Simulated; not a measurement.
# KCl (001) on ZrN(001): work function and capacitance, part 3 of 3

Aim: how a film of KCl (001) changes the work function of ZrN(001), and how thick it looks to a field.

Plane-wave DFT, LDA, built-in PAW.

So far, work function, upper face (eV): step 2 (the bare metal) 2.69; step 3 (18 atoms, units 1) 1.85; step 6 (20 atoms, units 2) 1.69; step 9 (22 atoms, units 3) 1.63.

## 12. Film on the metal, relaxed, 26 atoms, units 5

System of this step: 5 units of KCl (001) on ZrN(001). The cell holds 26 atoms: 8 Zr, 8 N, 5 K and 5 Cl. Its edges and angles: a = 4.448 Å, b = 4.448 Å, c = 40.521 Å, α = 90.0°, β = 90.0°, γ = 90.0°. Regions: metal, 16 atoms (8 Zr and 8 N); film, 10 atoms (5 K and 5 Cl). Vacuum lies along c.

Contents of input.yaml:

```yaml
crystal:
  lattice:
    - [4.44770165, 0.0, 0.0]
    - [0.0, 4.44770165, 0.0]
    - [0.0, 0.0, 40.5214997486]
  atoms:
    - { symbol: Zr, position: [0.0, 0.5, 0.2221043164] }
    - { symbol: Zr, position: [0.5, 0.0, 0.2221043164] }
    - { symbol: "N", position: [0.0, 0.0, 0.2221043164] }
    - { symbol: "N", position: [0.5, 0.5, 0.2221043164] }
    - { symbol: Zr, position: [0.0, 0.0, 0.2799583757] }
    - { symbol: Zr, position: [0.5, 0.5, 0.2799583757] }
    - { symbol: "N", position: [0.0, 0.5, 0.2799583757] }
    - { symbol: "N", position: [0.5, 0.0, 0.2799583757] }
    - { symbol: Zr, position: [0.0, 0.5, 0.337812435] }
    - { symbol: Zr, position: [0.5, 0.0, 0.337812435] }
    - { symbol: "N", position: [0.0, 0.0, 0.337812435] }
    - { symbol: "N", position: [0.5, 0.5, 0.337812435] }
    - { symbol: Zr, position: [0.0, 0.0, 0.3956664943] }
    - { symbol: Zr, position: [0.5, 0.5, 0.3956664943] }
    - { symbol: "N", position: [0.0, 0.5, 0.3956664943] }
    - { symbol: "N", position: [0.5, 0.0, 0.3956664943] }
    - { symbol: K, position: [0.5, 0.5, 0.4674432059] }
    - { symbol: Cl, position: [0.0, 0.0, 0.4674432059] }
    - { symbol: K, position: [0.0, 0.0, 0.5450563253] }
    - { symbol: Cl, position: [0.5, 0.5, 0.5450563253] }
    - { symbol: K, position: [0.5, 0.5, 0.6226694447] }
    - { symbol: Cl, position: [0.0, 0.0, 0.6226694447] }
    - { symbol: K, position: [0.0, 0.0, 0.7002825642] }
    - { symbol: Cl, position: [0.5, 0.5, 0.7002825642] }
    - { symbol: K, position: [0.5, 0.5, 0.7778956836] }
    - { symbol: Cl, position: [0.0, 0.0, 0.7778956836] }
kpoints:
  mp_grid: { grid: [8, 8, 1] }
hamiltonian:
  xc: lda
scf:
  occupations: { method: fermi_dirac, width: 0.1 }
  convergence: { dr2_threshold: 1.0e-09 }
efield:
  axis: 3
  dipole_correction: true
  ramp_position: 0.97
  ramp_width: 0.06
relax:
  f_tol: 0.01
  max_steps: 90
  constraints: [{ sites: [0, 1, 2, 3, 4, 5, 6, 7] }]
output:
  write_potential: true
  write_density: true
  volumetric_format: npy
```

The run is started by

```console
dft run input.yaml --threads 4 --pin off --max-ram 12288MiB --backend cpu --events-out ev --progress --plain --runs-dir out
```

It took 8.7 min on 4 threads of Arm Neoverse V2, shared host; peak memory 2.7 GiB; 35 min of CPU time.

Step by step:

| step | energy less that of the first step (eV) | largest force component (eV/Å) |
| --- | --- | --- |
| 1 | 0.0000 | 3.2872 |
| 2 | -0.4192 | 0.3372 |
| 3 | -0.5224 | 0.1084 |
| 4 | -0.5495 | 0.0581 |
| 5 | -0.5587 | 0.0608 |
| 6 | -0.5619 | 0.0386 |
| 7 | -0.5627 | 0.0262 |
| 8 | -0.5628 | 0.0089 |

The run keeps the 8 symmetry operations that it works with, so distortions that break them were not tested.

The atoms that moved most (Å):

```
atom     dx     dy      dz  length
 K25  0.000  0.000  -0.636   0.636
Cl26  0.000  0.000  -0.616   0.616
Cl24  0.000  0.000  -0.482   0.482
 K23  0.000  0.000  -0.474   0.474
Cl22  0.000  0.000  -0.366   0.366
 K21  0.000  0.000  -0.339   0.339
Zr14  0.000  0.000  -0.283   0.283
 K19  0.000  0.000  -0.235   0.235
```

The relaxed structure:

```xyz
26
Lattice="4.4477 0.0000 0.0000 0.0000 4.4477 0.0000 0.0000 0.0000 40.5215" Properties=species:S:1:pos:R:3
Zr    0.0000    2.2239    9.0000
Zr    2.2239    0.0000    9.0000
N     0.0000    0.0000    9.0000
N     2.2239    2.2239    9.0000
Zr    0.0000    0.0000   11.3443
Zr    2.2239    2.2239   11.3443
N     0.0000    2.2239   11.3443
N     2.2239    0.0000   11.3443
Zr    0.0000    2.2239   13.6276
Zr    2.2239    0.0000   13.6276
N     0.0000    0.0000   13.6504
N     2.2239    2.2239   13.6056
Zr    0.0000    0.0000   15.8901
Zr    2.2239    2.2239   15.7496
N     0.0000    2.2239   15.9493
N     2.2239    0.0000   15.9493
K     2.2239    2.2239   18.9227
Cl    0.0000    0.0000   18.7802
K     0.0000    0.0000   21.8515
Cl    2.2239    2.2239   21.8736
K     2.2239    2.2239   24.8923
Cl    0.0000    0.0000   24.8653
K     0.0000    0.0000   27.9024
Cl    2.2239    2.2239   27.8949
K     2.2239    2.2239   30.8860
Cl    0.0000    0.0000   30.9054
```

Running mean over 2.344 and then 3.145 Å of the planar mean; the ramp of the sawtooth is left out. Electron's electrostatic potential energy less the Fermi level against z:

z (Å), electron's electrostatic potential energy less the Fermi level (eV) and a bar from the least value:
```
        4        3.0 ##############################
        5        2.9 ##############################
        6        2.3 #############################
        7       -0.9 ######################
        8       -5.5 ##############
        9       -9.7 #####
       10      -11.7 ##
       11      -12.0 #
       12      -12.2 #
       13      -12.4 
       14      -12.5 
       15      -12.1 #
       16       -9.8 #####
       17       -6.9 ###########
       18       -4.7 ###############
       19       -3.4 ##################
       20       -3.5 #################
       21       -3.5 #################
       22       -3.4 ##################
       23       -3.4 #################
       24       -3.4 ##################
       25       -3.3 ##################
       26       -3.3 ##################
       27       -3.3 ##################
       28       -3.2 ##################
       29       -3.3 ##################
       30       -3.3 ##################
       31       -2.9 ##################
       32       -1.6 #####################
       33        0.3 #########################
       34        1.5 ###########################
       35        1.7 ###########################
       36        1.7 ###########################
       37        1.7 ###########################
```

The relaxation took 8 steps and lowered the energy by 0.56 eV; the largest force on the free atoms ends at 0.0089 eV/Å.

By hand: a sheet of dipoles makes a step −p/(ε₀A) in the electron's potential. With e/ε₀ = 180.95 V·Å, p = 0.1492 e·Å and A = 19.78 Å², that is −180.95 × (0.1492) / 19.78 = -1.365 eV, and the two vacuum levels of the run differ by -1.364 eV.

The work function is now 1.70 eV, -0.99 eV from the bare metal.

## 13. Atoms held, 26 atoms, units 5, field 0.1 V/Å

Contents of input.yaml:

```yaml
crystal:
  lattice:
    - [4.44770165, 0.0, 0.0]
    - [0.0, 4.44770165, 0.0]
    - [0.0, 0.0, 40.5214997486]
  atoms:
    - { symbol: Zr, position: [0.0, 0.5, 0.2221043164] }
    - { symbol: Zr, position: [0.5, 0.0, 0.2221043164] }
    - { symbol: "N", position: [0.0, 0.0, 0.2221043164] }
    - { symbol: "N", position: [0.5, 0.5, 0.2221043164] }
    - { symbol: Zr, position: [0.0, 0.0, 0.2799583757] }
    - { symbol: Zr, position: [0.5, 0.5, 0.2799583757] }
    - { symbol: "N", position: [0.0, 0.5, 0.2799583757] }
    - { symbol: "N", position: [0.5, 0.0, 0.2799583757] }
    - { symbol: Zr, position: [0.0, 0.5, 0.3363062186] }
    - { symbol: Zr, position: [0.5, 0.0, 0.3363062186] }
    - { symbol: "N", position: [0.0, 0.0, 0.3368691349] }
    - { symbol: "N", position: [0.5, 0.5, 0.3357614213] }
    - { symbol: Zr, position: [0.0, 0.0, 0.3921391492] }
    - { symbol: Zr, position: [0.5, 0.5, 0.3886733731] }
    - { symbol: "N", position: [0.0, 0.5, 0.3936021014] }
    - { symbol: "N", position: [0.5, 0.0, 0.3936021014] }
    - { symbol: K, position: [0.5, 0.5, 0.466979889] }
    - { symbol: Cl, position: [0.0, 0.0, 0.4634631296] }
    - { symbol: K, position: [0.0, 0.0, 0.5392572903] }
    - { symbol: Cl, position: [0.5, 0.5, 0.539802559] }
    - { symbol: K, position: [0.5, 0.5, 0.6142979398] }
    - { symbol: Cl, position: [0.0, 0.0, 0.6136313299] }
    - { symbol: K, position: [0.0, 0.0, 0.6885825178] }
    - { symbol: Cl, position: [0.5, 0.5, 0.6883979964] }
    - { symbol: K, position: [0.5, 0.5, 0.7622121023] }
    - { symbol: Cl, position: [0.0, 0.0, 0.7626902889] }
kpoints:
  mp_grid: { grid: [8, 8, 1] }
hamiltonian:
  xc: lda
scf:
  occupations: { method: fermi_dirac, width: 0.1 }
  convergence: { dr2_threshold: 1.0e-10 }
efield:
  axis: 3
  dipole_correction: true
  ramp_position: 0.97
  ramp_width: 0.06
  amplitude: 0.1
output:
  write_potential: true
  write_density: true
  volumetric_format: npy
```

Elapsed: 3.2 min, on 4 threads; peak memory 3.2 GiB; 13 min of CPU time.

The dipole is 0.416 e·Å.

## 14. Atoms held, 26 atoms, units 5, field -0.1 V/Å

Changes to input.yaml since step 13:

```diff
@@ -44,3 +44,3 @@
   ramp_width: 0.06
-  amplitude: 0.1
+  amplitude: -0.1
 output:
```

It took 4.2 min on 4 threads; peak memory 3.2 GiB.

The dipole is -0.138 e·Å.

## 15. Work function against thickness

This step: plane-wave DFT, LDA, built-in PAW; work function against the film's thickness.

The runs are now put side by side.

The work function, upper face by units of the film:

```
units of the film  work function, upper face (eV)
             0.00                            2.69
             1.00                            1.85
             2.00                            1.69
             3.00                            1.63
             5.00                            1.70
```

Dipole along the normal against units of the film:

| units of the film | dipole along the normal (e·Å) |
| --- | --- |
| 0.00 | 0.0441 |
| 1.00 | 0.131 |
| 2.00 | 0.149 |
| 3.00 | 0.156 |
| 5.00 | 0.149 |

## 16. Varying the input

This step: plane-wave DFT, LDA, built-in PAW.

System of this step: 1 unit of KCl (001) on ZrN(001). The cell holds 18 atoms: 8 Zr, 8 N, 1 K and 1 Cl. Its edges and angles: a = 4.448 Å, b = 4.448 Å, c = 27.941 Å, α = 90.0°, β = 90.0°, γ = 90.0°. Regions: metal, 16 atoms (8 Zr and 8 N); film, 2 atoms (1 K and 1 Cl). Vacuum lies along c.

A run with a changed input: it repeats the earlier run at 0.1 V/Å, 1 unit with scf.mixing.algorithm to msr1, scf.mixing.beta to 0.3 and scf.mixing.ndim to 16.

Contents of input.yaml:

```yaml
crystal:
  lattice:
    - [4.44770165, 0.0, 0.0]
    - [0.0, 4.44770165, 0.0]
    - [0.0, 0.0, 27.9414997486]
  atoms:
    - { symbol: Zr, position: [0.0, 0.5, 0.3221015365] }
    - { symbol: Zr, position: [0.5, 0.0, 0.3221015365] }
    - { symbol: "N", position: [0.0, 0.0, 0.3221015365] }
    - { symbol: "N", position: [0.5, 0.5, 0.3221015365] }
    - { symbol: Zr, position: [0.0, 0.0, 0.4060030189] }
    - { symbol: Zr, position: [0.5, 0.5, 0.4060030189] }
    - { symbol: "N", position: [0.0, 0.5, 0.4060030189] }
    - { symbol: "N", position: [0.5, 0.0, 0.4060030189] }
    - { symbol: Zr, position: [0.0, 0.5, 0.4877008615] }
    - { symbol: Zr, position: [0.5, 0.0, 0.4877008615] }
    - { symbol: "N", position: [0.0, 0.0, 0.4886959595] }
    - { symbol: "N", position: [0.5, 0.5, 0.4871161927] }
    - { symbol: Zr, position: [0.0, 0.0, 0.5693141692] }
    - { symbol: Zr, position: [0.5, 0.5, 0.5640105428] }
    - { symbol: "N", position: [0.0, 0.5, 0.5704278423] }
    - { symbol: "N", position: [0.5, 0.0, 0.5704278423] }
    - { symbol: K, position: [0.5, 0.5, 0.6814470705] }
    - { symbol: Cl, position: [0.0, 0.0, 0.6702678713] }
kpoints:
  mp_grid: { grid: [8, 8, 1] }
hamiltonian:
  xc: lda
scf:
  occupations: { method: fermi_dirac, width: 0.1 }
  convergence: { dr2_threshold: 1.0e-10 }
  mixing: { algorithm: msr1, beta: 0.3, ndim: 16 }
efield:
  axis: 3
  dipole_correction: true
  ramp_position: 0.97
  ramp_width: 0.06
  amplitude: 0.1
output:
  write_potential: true
  write_density: true
  volumetric_format: npy
```

Run time: 51 s. Hardware: 4 threads; peak memory 1.8 GiB.

Numbers from this step:

| Property | Result |
| --- | --- |
| energy at zero smearing | -38181.9338 eV |
| dipole along the normal | 0.3104 e·Å |

```csv
quantity,this run,earlier run,difference
dipole along the normal (e·Å),0.3104,0.3104,-3.2e-6
```

The dipole moves by under 0.5 % or 5e-5 e·Å. The run took 17 SCF cycles against 27.

## 17. The same run with other settings

An input spoilt on purpose, to show how the run answers: it repeats the earlier run at 0.1 V/Å, 1 unit with efield.ramp_position from 0.97 to 0.463, and scf.max_iter set to 80.

Changes to input.yaml since step 16:

```diff
@@ -31,3 +31,3 @@
   convergence: { dr2_threshold: 1.0e-10 }
-  mixing: { algorithm: msr1, beta: 0.3, ndim: 16 }
+  max_iter: 80
 efield:
@@ -35,3 +35,3 @@
   dipole_correction: true
-  ramp_position: 0.97
+  ramp_position: 0.463
   ramp_width: 0.06
```

It took 0.28 s on 4 threads; peak memory 0.7 GiB.

The input was rejected at the start.

The program's message: “Error: efield: ion 8 (Zr) at fractional coordinate 0.4877 along the field axis lies inside the sawtooth ramp with 2 of the planes that the density is read on at each end, [0.4526, 0.5334] — the ramp m …”

The fault put into the input: the ramp among the atoms.

## 18. What came out

| Property | Result |
| --- | --- |
| work function of the strained metal | 2.69 eV |
| work function with 1 unit | 1.85 eV |
| work function with 2 units | 1.69 eV |
| work function with 3 units | 1.63 eV |
| work function with 5 units | 1.70 eV |

The thickest film changes the work function by -0.99 eV, to 1.70 eV; no ε of the film was obtained. The change is set by the first layers and then levels off. A fall is what compression of the metal's electron tail, or electrons passing from film to metal, would give. In some field runs the program warns of electrons in the vacuum, so the response of those films is left out. Film thickness counts from the metal's top layer to the film's top atom, and the fit includes the thinnest film, which has no interior. The metal is strained by -2.9 % against its tabulated lattice to fit the film, and one registry was run. In 1 run of the series (-0.1 V/Å) the program warns that electrons reach the sawtooth's ramp, which makes dipole and work function less sure.

[Logs are printed without paths, hosts, clocks, repeated set-up lines and the standing remarks that a program may print on its own settings, such as how far it seeks lower states.]

[Hosts, paths, dates, database ids (printed as entryN), source tags and the programs' standing remarks are cut or masked in the printed files.]

[Maps of the electrostatic potential energy from the program leave out the sawtooth potential of an applied field or a dipole correction, so their vacuum need not be flat; planar profiles and work functions include it.]
